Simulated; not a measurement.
## SiC(111) slab, H on both faces (150 atoms) in motion

Wanted: a short trajectory of SiC(111) slab, H on both faces (150 atoms) with its pair distributions.

Program: an electronic-structure code. Level of theory: Kohn-Sham DFT, PBE+D4, PAW (set soft_2), plane waves. Results are calculated unless marked as measured.

## Step 1: Starting point

The cell holds 150 atoms: 50 Si, 50 C and 50 H. Cell: a = 15.415 Å, b = 15.415 Å, c = 15.717 Å, α = 90.0°, β = 90.0°, γ = 60.0°. It derives from SiC (zinc-blende). Zinc-blende SiC (a = 4.36 Å), (111) slab of 4 atomic planes, 5 x 5 surface cells, H on the broken bonds of both faces, 10 Å of vacuum; displaced by a Gaussian of 0.02 Å. Regions: slab, 100 atoms (50 Si and 50 C); hydrogen, 50 atoms (50 H). Vacuum lies along c.

What the set-up can't give: The Brillouin zone is sampled at Γ only, in a cell whose shortest periodic width is 13 Å.

## Step 2: Single point at the start

A single point comes first, to see the forces before anything moves.

The input, input.yaml:

```yaml
crystal:
  lattice:
    - [15.41493, 0.0, 0.0]
    - [7.70746, 13.34972, 0.0]
    - [0.0, 0.0, 15.71656]
  atoms:
    - { symbol: Si, position: [0.13199, 0.1322, 0.42729] }
    - { symbol: C, position: [0.20097, 0.0003, 0.38983] }
    - { symbol: Si, position: [0.06336, 0.06719, 0.58581] }
    - { symbol: C, position: [0.13215, 0.13496, 0.54835] }
    - { symbol: Si, position: [0.13585, 0.3332, 0.42778] }
    - { symbol: C, position: [0.20032, 0.19981, 0.38685] }
    - { symbol: Si, position: [0.06828, 0.26428, 0.58902] }
    - { symbol: C, position: [0.13415, 0.33169, 0.54761] }
    - { symbol: Si, position: [0.13305, 0.53436, 0.42828] }
    - { symbol: C, position: [0.1971, 0.40286, 0.38757] }
    - { symbol: Si, position: [0.06698, 0.46773, 0.58839] }
    - { symbol: C, position: [0.13368, 0.53309, 0.54684] }
    - { symbol: Si, position: [0.13369, 0.73269, 0.42806] }
    - { symbol: C, position: [0.19927, 0.59942, 0.38997] }
    - { symbol: Si, position: [0.06596, 0.66629, 0.58896] }
    - { symbol: C, position: [0.13324, 0.73477, 0.54864] }
    - { symbol: Si, position: [0.13306, 0.93398, 0.42772] }
    - { symbol: C, position: [0.20021, 0.8018, 0.38456] }
    - { symbol: Si, position: [0.0674, 0.86517, 0.58561] }
    - { symbol: C, position: [0.13163, 0.93276, 0.54817] }
    - { symbol: Si, position: [0.33402, 0.1325, 0.42631] }
    - { symbol: C, position: [0.40046, 0.99862, 0.38785] }
    - { symbol: Si, position: [0.26585, 0.06658, 0.58912] }
    - { symbol: C, position: [0.33211, 0.13241, 0.54668] }
    - { symbol: Si, position: [0.3329, 0.33339, 0.42764] }
    - { symbol: C, position: [0.39953, 0.19827, 0.38845] }
    - { symbol: Si, position: [0.26875, 0.26786, 0.58867] }
    - { symbol: C, position: [0.3363, 0.3326, 0.54897] }
    - { symbol: Si, position: [0.33618, 0.5311, 0.42663] }
    - { symbol: C, position: [0.39827, 0.39956, 0.3878] }
    - { symbol: Si, position: [0.26799, 0.4652, 0.58748] }
    - { symbol: C, position: [0.33381, 0.53084, 0.54708] }
    [... 112 atom lines left out ...]
    - { symbol: H, position: [0.99711, 0.40352, 0.31987] }
    - { symbol: H, position: [0.86674, 0.46376, 0.6834] }
    - { symbol: H, position: [0.00179, 0.59834, 0.32001] }
    - { symbol: H, position: [0.86633, 0.66731, 0.68038] }
    - { symbol: H, position: [0.00109, 0.80044, 0.31925] }
    - { symbol: H, position: [0.86633, 0.86436, 0.68444] }
kpoints:
  mp_grid: { grid: [1, 1, 1] }
hamiltonian:
  xc: pbe
  dispersion: d4
scf:
  occupations: { method: fixed }
output:
  forces: true
```

Launch:

```bash
$ dft run input.yaml --threads 4 --pin off --max-ram 8192MiB --backend cpu --events-out ev --progress --plain --runs-dir out
```

Numbers of over 12 decimals in the logs are rounded to 6 here.

The program printed:

```text
Engine: dft, aarch64-unknown-linux-gnu
Pseudopotentials: kind: paw
Pseudopotential: Si, paw, valence charge 4, recommended cutoff 420 eV (normal), Si.paw
Pseudopotential: C, paw, valence charge 4, recommended cutoff 420 eV (normal), C.paw
Pseudopotential: H, paw, valence charge 1, recommended cutoff 420 eV (normal), H.paw
[... 5 lines on functional and potentials left out ...]
Crystal: 150 atoms, lattice volume = 3234.232 Å³
Basis set: ecut = 420 eV, 63161 PW (Γ), exchange–correlation on 216×216×216 points (8 copies of the dense FFT grid, shifted against one another)
Bands: 375, of which v1, the nominal top of the filled ones, is band 225 counted from 1 (224 counted from 0)
Symmetry: 1 space group operations
Space group: P1 (ITA 1), of the structure as read, at distance tolerance 1.5e-4 Å
k-points: 1
[... 7 lines on functional and potentials left out ...]
Initial density: superposition of atomic densities (neutral atoms: chi_scale 0, normalization atom), corrected by the library's trained network
Initial wavefunctions: pseudopotential atomic-orbital guess
Functional: x = pbe(κ = 0.804, μ = 0.219515), c = pbe(β = 0.066725)
SCF iter   1: F=—  HF=-45175.645759 eV  |F-HF|=—  |Δ(HF+E_count)|=         —  Δρ=3.38e-3  dr2=9.18e-1  ethr=1.77e-3  ⟨swp⟩=5.0  Hψ=1578  notcnv=0  defer=144
preconditioner: auto → Resta (q_TF=auto, 1.964 Å⁻¹)  ε∞=2.3  [insulator: Δε(μ)=2.814 eV  Ē_g=12.212 eV  n_scr=404 (ndim 8)  ℏωp=13.9 eV  f_vac=0.512  ε∞_Penn≈2.3  vacuum switching on, ρ_ref=1.1e-2 e/Å³]
SCF iter   2: F=—  HF=-45175.463108 eV  |F-HF|=—  |Δ(HF+E_count)|=   1.83e-1  Δρ=1.15e-3  dr2=4.97e-2  ethr=2.04e-4  ⟨swp⟩=3.0  Hψ=520  notcnv=0  defer=148
SCF iter   3: F=—  HF=-45175.463075 eV  |F-HF|=—  |Δ(HF+E_count)|=   3.29e-5  Δρ=4.81e-4  dr2=9.84e-3  ethr=1.11e-5  ⟨swp⟩=2.0  Hψ=458  notcnv=0  defer=65
automatic band count: iteration 3 solves 292 bands in place of 375: the levels show a gap, and the empty bands left out lie too high to hold charge; the band table lists the bands solved (type scf.n_extra_bands for more)
SCF iter   4: F=—  HF=-45175.465921 eV  |F-HF|=—  |Δ(HF+E_count)|=   2.85e-3  Δρ=2.40e-4  dr2=2.87e-3  ethr=2.19e-6  ⟨swp⟩=2.0  Hψ=408  notcnv=0  defer=65
SCF iter   5: F=—  HF=-45175.466345 eV  |F-HF|=—  |Δ(HF+E_count)|=   4.24e-4  Δρ=5.53e-5  dr2=1.33e-4  ethr=6.39e-7  ⟨swp⟩=3.0  Hψ=539  notcnv=0  defer=65
SCF iter   6: F=—  HF=-45175.466395 eV  |F-HF|=—  |Δ(HF+E_count)|=   5.03e-5  Δρ=1.29e-5  dr2=6.70e-6  ethr=2.96e-8  ⟨swp⟩=2.0  Hψ=454  notcnv=0  defer=64
SCF iter   7: F=—  HF=-45175.466146 eV  |F-HF|=—  |Δ(HF+E_count)|=   2.49e-4  Δρ=4.83e-6  dr2=5.66e-7  ethr=1.49e-9  ⟨swp⟩=2.0  Hψ=517  notcnv=0  defer=61
SCF iter   8: F=-45175.466146 eV  HF=-45175.466146 eV  |F-HF|=2.68e-8  |Δ(HF+E_count)|=   6.06e-7  Δρ=1.14e-6  dr2=6.63e-8  ethr=2.22e-11  ⟨swp⟩=5.0  Hψ=1102  notcnv=0
SCF 1 converged in 8 iterations: F = -45175.466146 eV  dr2 = 6.63e-8
  greatest PAW one-centre occupation: 0.652 electrons in one spin orbital (limit 2), on the C atom at site 77 (counted from 0), in its partial waves of l = 0
SCF converged after 8 iterations
Free energy (F): -45175.466146 eV
Harris-Foulkes:  -45175.466146 eV  (|F-HF|=2.68e-8)
Internal energy: -45175.466146 eV  (E = F + TS)
E sigma→0 (E₀):  -45175.466146 eV
Fermi energy:    0.003043 eV
--- Per-component energies (eV) ---
  E_band       = -2615.165198
  E_kinetic    = 7447.488966
  E_local      = -103678.131196  (includes V_loc(G=0)·N_el)
  E_nonlocal   = 2690.097314
  E_hartree    = 48721.716294
  E_xc         = -5704.562662
  E_vxc        = -6017.796085  (∫ρ·V_xc dr)
  E_paw        = -30637.075217  (= ΣΔE_a)
  E_vpaw       = -500.204028  (= ΣTr[D̂ρ^β])
  E_aug_tail   = -0.064677  (compensation charges beyond the density's cutoff)
  E_ewald      = 36010.173929
  E_disp       = -25.108898  (pairwise vdW)
  E_smearing   = -0.000000  (= −TS)
  E_closure    = -0.000000  (closes the sum)
  Σ components = -45175.466146   (vs F -45175.466146, Δ=0.00e0)
--- Forces (eV/Å), atoms counted from 1 ---
  atom   1  Si     1.26198167     0.58625928    -0.16390971
  atom   2  C     -0.31130258    -0.17151336    -0.11933347
  atom   3  Si     1.01543695    -0.15064765     0.87350044
  atom   4  C     -0.25394540    -1.06997519     0.00385497
  atom   5  Si    -0.99227535    -0.08298183    -0.65823320
  atom   6  C     -0.12267014    -0.04074231     1.30226892
  atom   7  Si     0.00329655     0.66860780    -1.23621025
  atom   8  C      0.38372480     0.51465868     0.61710156
  atom   9  Si    -0.48813431    -0.16437553    -0.66714105
  atom  10  C      0.83546008    -0.62777630     1.62149408
  atom  11  Si    -0.05916664    -0.66568981    -0.91663545
  atom  12  C      0.13778903     0.05574176     0.71996759
  atom  13  Si     0.25491122     0.58682003    -0.78936306
  atom  14  C      0.70969111     0.03327556    -0.24386262
[...]
atom 149  H      0.04563470     0.04277866    -2.10821933
  atom 150  H      0.12579829     0.09965898    -0.23600511
  max |Σ_I F_I| component: 8.77e-4 eV/Å
```

Elapsed: 23 s, on 4 threads of Arm Neoverse V1, shared host; peak memory 3.3 GiB; 90 s of CPU time.

Read from the output:

- free energy: -45175.4661 eV
- free energy per atom: -301.1698 eV/atom
- SCF cycles: 8
- r.m.s. force component: 0.7187 eV/Å
- longest force: 4.005 eV/Å
- Fermi energy: 0.003043 eV

The r.m.s. force component of 0.72 eV/Å sets the starting point.

Length of the force by element:

```csv
element,coordination,atoms,mean length of the force (eV/Å),spread,least,most
C,all,50,1.36,0.737,0.222,4.01
H,all,50,0.752,0.549,0.121,2.73
Si,all,50,1.10,0.432,0.369,1.97
```

## Step 3: Dynamics started at 300 K

A Nosé–Hoover thermostat steers the temperature while disturbing the dynamics little. The time step is 0.5 fs, short enough for the stretching of bonds to hydrogen.

input.yaml, as its differences from that of step 2:

```diff
@@ -16 +16,8 @@
   forces: true
+md:
+  timestep: 0.5
+  n_steps: 108
+  ensemble: nvt_nose_hoover
+  temperature: 300
+  initial_velocities: maxwell_boltzmann
+  seed: 4314
```

The program printed:

```text
Warning: md: disabling space-group detection — thermal motion breaks the input geometry's symmetry, so no spatial operation reduces the k-mesh or symmetrises the density; time reversal is kept, so that k and −k are solved as one point where they differ and the mesh holds both, and exact exchange and, on two spinor components, a DFT+U term hold to it where the run has them: [...]
[...]
Crystal: 150 atoms, lattice volume = 3234.232 Å³
Basis set: ecut = 420 eV, 63161 PW (Γ), exchange–correlation on 216×216×216 points (8 copies of the dense FFT grid, shifted against one another)
Bands: 375, of which v1, the nominal top of the filled ones, is band 225 counted from 1 (224 counted from 0)
Symmetry: 1 space group operations
k-points: 1
[...]
SCF iter   1: F=—  HF=-45175.645758 eV  |F-HF|=—  |Δ(HF+E_count)|=         —  Δρ=3.38e-3  dr2=9.18e-1  ethr=1.77e-3  ⟨swp⟩=5.0  Hψ=1578  notcnv=0  defer=144
[...]
SCF iter   8: F=-45175.466146 eV  HF=-45175.466146 eV  |F-HF|=2.68e-8  |Δ(HF+E_count)|=   6.06e-7  Δρ=1.14e-6  dr2=6.64e-8  ethr=2.22e-11  ⟨swp⟩=5.0  Hψ=1102  notcnv=0
SCF 1 converged in 8 iterations: F = -45175.466146 eV  dr2 = 6.64e-8
[...]
md step     0: t =     0.00 fs  T =   300.0 K  F+E_penalty+E_count = -45175.46614626 eV  E_kin = 5.777922 eV  conserved = -45169.68822430 eV  (8 SCF iters)
[... from here on, the SCF cycles and remarks between the steps are left out ...]
md step     1: t =     0.50 fs  T =   302.1 K  F+E_penalty+E_count = -45175.50773886 eV  E_kin = 5.818314 eV  conserved = -45169.68942488 eV  (7 SCF iters, 3 dispersion substeps)
md step     2: t =     1.00 fs  T =   303.6 K  F+E_penalty+E_count = -45175.53663573 eV  E_kin = 5.846309 eV  conserved = -45169.69032427 eV  (7 SCF iters, 3 dispersion substeps)
md step     3: t =     1.50 fs  T =   303.5 K  F+E_penalty+E_count = -45175.53631334 eV  E_kin = 5.845391 eV  conserved = -45169.69091435 eV  (7 SCF iters, 3 dispersion substeps)
md step     4: t =     2.00 fs  T =   301.3 K  F+E_penalty+E_count = -45175.49480173 eV  E_kin = 5.803569 eV  conserved = -45169.69121604 eV  (7 SCF iters, 3 dispersion substeps)
md step     5: t =     2.50 fs  T =   296.7 K  F+E_penalty+E_count = -45175.40496186 eV  E_kin = 5.713832 eV  conserved = -45169.69110356 eV  (4 SCF iters, 3 dispersion substeps)
md step     6: t =     3.00 fs  T =   289.5 K  F+E_penalty+E_count = -45175.26639449 eV  E_kin = 5.575916 eV  conserved = -45169.69044664 eV  (3 SCF iters, 3 dispersion substeps)
md step     7: t =     3.50 fs  T =   280.3 K  F+E_penalty+E_count = -45175.08732649 eV  E_kin = 5.398011 eV  conserved = -45169.68928707 eV  (3 SCF iters, 3 dispersion substeps)
md step     8: t =     4.00 fs  T =   269.8 K  F+E_penalty+E_count = -45174.88399839 eV  E_kin = 5.196128 eV  conserved = -45169.68786406 eV  (3 SCF iters, 3 dispersion substeps)
md step     9: t =     4.50 fs  T =   259.1 K  F+E_penalty+E_count = -45174.67703901 eV  E_kin = 4.990556 eV  conserved = -45169.68652304 eV  (3 SCF iters, 3 dispersion substeps)
md step    10: t =     5.00 fs  T =   249.3 K  F+E_penalty+E_count = -45174.48625382 eV  E_kin = 4.800790 eV  conserved = -45169.68558113 eV  (7 SCF iters, 3 dispersion substeps)
md step    11: t =     5.50 fs  T =   241.0 K  F+E_penalty+E_count = -45174.32576715 eV  E_kin = 4.640764 eV  conserved = -45169.68523497 eV  (4 SCF iters, 3 dispersion substeps)
md step    12: t =     6.00 fs  T =   234.5 K  F+E_penalty+E_count = -45174.20090251 eV  E_kin = 4.515757 eV  conserved = -45169.68553344 eV  (3 SCF iters, 3 dispersion substeps)
md step    13: t =     6.50 fs  T =   229.6 K  F+E_penalty+E_count = -45174.10739167 eV  E_kin = 4.421600 eV  conserved = -45169.68638111 eV  (4 SCF iters, 3 dispersion substeps)
md step    14: t =     7.00 fs  T =   225.7 K  F+E_penalty+E_count = -45174.03289669 eV  E_kin = 4.346183 eV  conserved = -45169.68755192 eV  (3 SCF iters, 3 dispersion substeps)
md step    15: t =     7.50 fs  T =   221.9 K  F+E_penalty+E_count = -45173.96059627 eV  E_kin = 4.273016 eV  conserved = -45169.68871592 eV  (3 SCF iters, 3 dispersion substeps)
md step    16: t =     8.00 fs  T =   217.4 K  F+E_penalty+E_count = -45173.87446305 eV  E_kin = 4.186467 eV  conserved = -45169.68947986 eV  (3 SCF iters, 3 dispersion substeps)
md step    17: t =     8.50 fs  T =   211.7 K  F+E_penalty+E_count = -45173.76536558 eV  E_kin = 4.077753 eV  conserved = -45169.68949373 eV  (3 SCF iters, 3 dispersion substeps)
md step    18: t =     9.00 fs  T =   205.1 K  F+E_penalty+E_count = -45173.63609375 eV  E_kin = 3.949767 eV  conserved = -45169.68865167 eV  (3 SCF iters, 3 dispersion substeps)
md step    19: t =     9.50 fs  T =   198.2 K  F+E_penalty+E_count = -45173.50246057 eV  E_kin = 3.818012 eV  conserved = -45169.68726608 eV  (3 SCF iters, 3 dispersion substeps)
md step    20: t =    10.00 fs  T =   192.4 K  F+E_penalty+E_count = -45173.38810526 eV  E_kin = 3.705434 eV  conserved = -45169.68602863 eV  (7 SCF iters, 3 dispersion substeps)
md step    21: t =    10.50 fs  T =   188.6 K  F+E_penalty+E_count = -45173.31376450 eV  E_kin = 3.632074 eV  conserved = -45169.68564139 eV  (4 SCF iters, 3 dispersion substeps)
md step    22: t =    11.00 fs  T =   187.2 K  F+E_penalty+E_count = -45173.28668309 eV  E_kin = 3.604994 eV  conserved = -45169.68629278 eV  (4 SCF iters, 3 dispersion substeps)
md step    23: t =    11.50 fs  T =   187.7 K  F+E_penalty+E_count = -45173.29766898 eV  E_kin = 3.615472 eV  conserved = -45169.68751940 eV  (3 SCF iters, 3 dispersion substeps)
md step    24: t =    12.00 fs  T =   189.3 K  F+E_penalty+E_count = -45173.32765274 eV  E_kin = 3.645095 eV  conserved = -45169.68867191 eV  (3 SCF iters, 3 dispersion substeps)
[...]
md step   101: t =    50.50 fs  T =   225.0 K  F+E_penalty+E_count = -45173.73910236 eV  E_kin = 4.333971 eV  conserved = -45169.68615699 eV  (3 SCF iters, 3 dispersion substeps)
md step   102: t =    51.00 fs  T =   219.4 K  F+E_penalty+E_count = -45173.62454205 eV  E_kin = 4.225379 eV  conserved = -45169.68557534 eV  (3 SCF iters, 3 dispersion substeps)
md step   103: t =    51.50 fs  T =   215.0 K  F+E_penalty+E_count = -45173.53419439 eV  E_kin = 4.140438 eV  conserved = -45169.68546425 eV  (3 SCF iters, 3 dispersion substeps)
md step   104: t =    52.00 fs  T =   211.9 K  F+E_penalty+E_count = -45173.46982941 eV  E_kin = 4.080998 eV  conserved = -45169.68577604 eV  (3 SCF iters, 3 dispersion substeps)
md step   105: t =    52.50 fs  T =   209.9 K  F+E_penalty+E_count = -45173.42697512 eV  E_kin = 4.042733 eV  conserved = -45169.68639508 eV  (3 SCF iters, 3 dispersion substeps)
md step   106: t =    53.00 fs  T =   208.6 K  F+E_penalty+E_count = -45173.39673901 eV  E_kin = 4.016937 eV  conserved = -45169.68715374 eV  (3 SCF iters, 3 dispersion substeps)
md step   107: t =    53.50 fs  T =   207.3 K  F+E_penalty+E_count = -45173.36848532 eV  E_kin = 3.993192 eV  conserved = -45169.68784587 eV  (3 SCF iters, 3 dispersion substeps)
md step   108: t =    54.00 fs  T =   205.7 K  F+E_penalty+E_count = -45173.33301888 eV  E_kin = 3.962487 eV  conserved = -45169.68828221 eV  (7 SCF iters, 3 dispersion substeps)
SCF converged after 7 iterations
Free energy (F): -45173.333019 eV
[...]
Internal energy: -45173.333019 eV  (E = F + TS)
E sigma→0 (E₀):  -45173.333019 eV
Fermi energy:    -0.270294 eV
[...]
--- Forces (eV/Å), atoms counted from 1 ---
  atom   1  Si     0.33918002    -0.17228074    -0.90252335
  atom   2  C      0.21716262     0.12539663    -0.41658675
  atom   3  Si    -0.48250840    -1.19264657     0.86351315
  atom   4  C      0.67539683     1.29905746    -0.03194968
  atom   5  Si    -0.25644093     0.78838137     0.83488917
  atom   6  C      0.02524626    -0.86611131    -0.11230658
  atom   7  Si    -0.59461146     0.49427322     1.44458732
  atom   8  C      0.95725683    -0.58022159    -0.87912259
  atom   9  Si    -0.19625838    -0.48376069     0.02041458
  atom  10  C     -0.18718825     0.76809226     0.10563518
  atom  11  Si     0.89068783     0.51114033     0.42801471
  atom  12  C     -0.04504747     0.04579993     0.18577780
  atom  13  Si     0.48719728     0.75432766    -1.30008153
  atom  14  C     -0.13443477    -0.58666301     0.02846011
[...]
atom 149  H     -0.19003325    -0.17035507     1.61003060
  atom 150  H     -0.22914923     0.19786693     0.35499453
  max |Σ_I F_I| component: 3.93e-4 eV/Å
--- MD trajectory: 108 steps, t = 0.0 → 54.0 fs ---
  final state: T = 205.7 K   F+E_penalty+E_count = -45173.33301888 eV   E_kin = 3.962487 eV
  conserved energy: peak-to-peak 7.278e-3 eV (4.852e-5 eV/atom) over 54.0 fs
```

The job ended after 26 min (4 threads; peak memory 3.3 GiB).

The program notes that it switched symmetry off.

The trajectory, sampled:

```csv
time (fs),T (K),potential (meV/atom),conserved (meV/atom)
0.0,300,0.0,0.00
3.5,280,2.5,-0.01
7.0,226,9.6,0.00
11.0,187,14.5,0.01
14.5,187,14.5,0.00
18.0,202,12.8,0.00
21.5,207,12.2,0.01
25.0,209,12.0,-0.01
29.0,191,14.5,0.01
32.5,198,13.8,0.00
36.0,216,11.6,-0.01
39.5,214,12.1,0.03
43.0,258,6.7,-0.02
47.0,249,8.2,0.00
50.5,225,11.5,0.01
54.0,206,14.2,0.00
```

Mean square displacement from the first frame to the last: Si 0.0092 Å², C 0.011 Å², H 0.039 Å².

Table of mean square displacement by time lag:

```csv
time lag (fs),C (Å²),H (Å²),Si (Å²)
0.5,1.2e-5,1.3e-4,6.2e-6
1.5,1.1e-4,0.00118,5.5e-5
2.5,2.9e-4,0.00315,1.5e-4
3.5,5.6e-4,0.00582,2.9e-4
4.5,9.0e-4,0.00891,4.6e-4
6.0,0.00151,0.0138,7.8e-4
7.0,0.00198,0.0170,0.00102
8.0,0.00248,0.0201,0.00128
9.0,0.00302,0.0232,0.00156
10.0,0.00357,0.0263,0.00186
11.5,0.00443,0.0312,0.00234
12.5,0.00501,0.0347,0.00268
13.5,0.00558,0.0384,0.00304
14.5,0.00613,0.0421,0.00341
15.5,0.00665,0.0456,0.00378
17.0,0.00735,0.0504,0.00434
18.0,0.00774,0.0530,0.00471
19.0,0.00809,0.0551,0.00507
20.0,0.00837,0.0567,0.00540
21.0,0.00860,0.0579,0.00572
22.5,0.00883,0.0591,0.00615
23.5,0.00892,0.0596,0.00642
24.5,0.00895,0.0598,0.00666
25.5,0.00893,0.0596,0.00689
27.0,0.00881,0.0585,0.00721
```

The drift taken off is the plain mean over atoms, not the centre of mass, so with hydrogen in the cell the heavy atoms' values at short lags are too large.

Over the second half of 54 fs the temperature averages 221 K with swings of 22 K r.m.s. The conserved energy stays within 0.049 meV/atom, peak to peak. From first frame to last H has the largest mean square displacement, 0.039 Å² at the end; the farthest move is 0.38 Å. The mean temperature of 221 K lies well off the 300 K of the input, so the thermostat hasn't yet brought the run to equilibrium. The run spans 0.05 ps, too short for its means to be equilibrium values.

(Part 1 of 2 ends here.)

[Logs are printed without paths, hosts, clocks, repeated set-up lines and the standing remarks that a program may print on its own settings, such as how far it seeks lower states.]

[Hosts, paths, dates, database ids (printed as entryN), source tags and the programs' standing remarks are cut or masked in the printed files.]
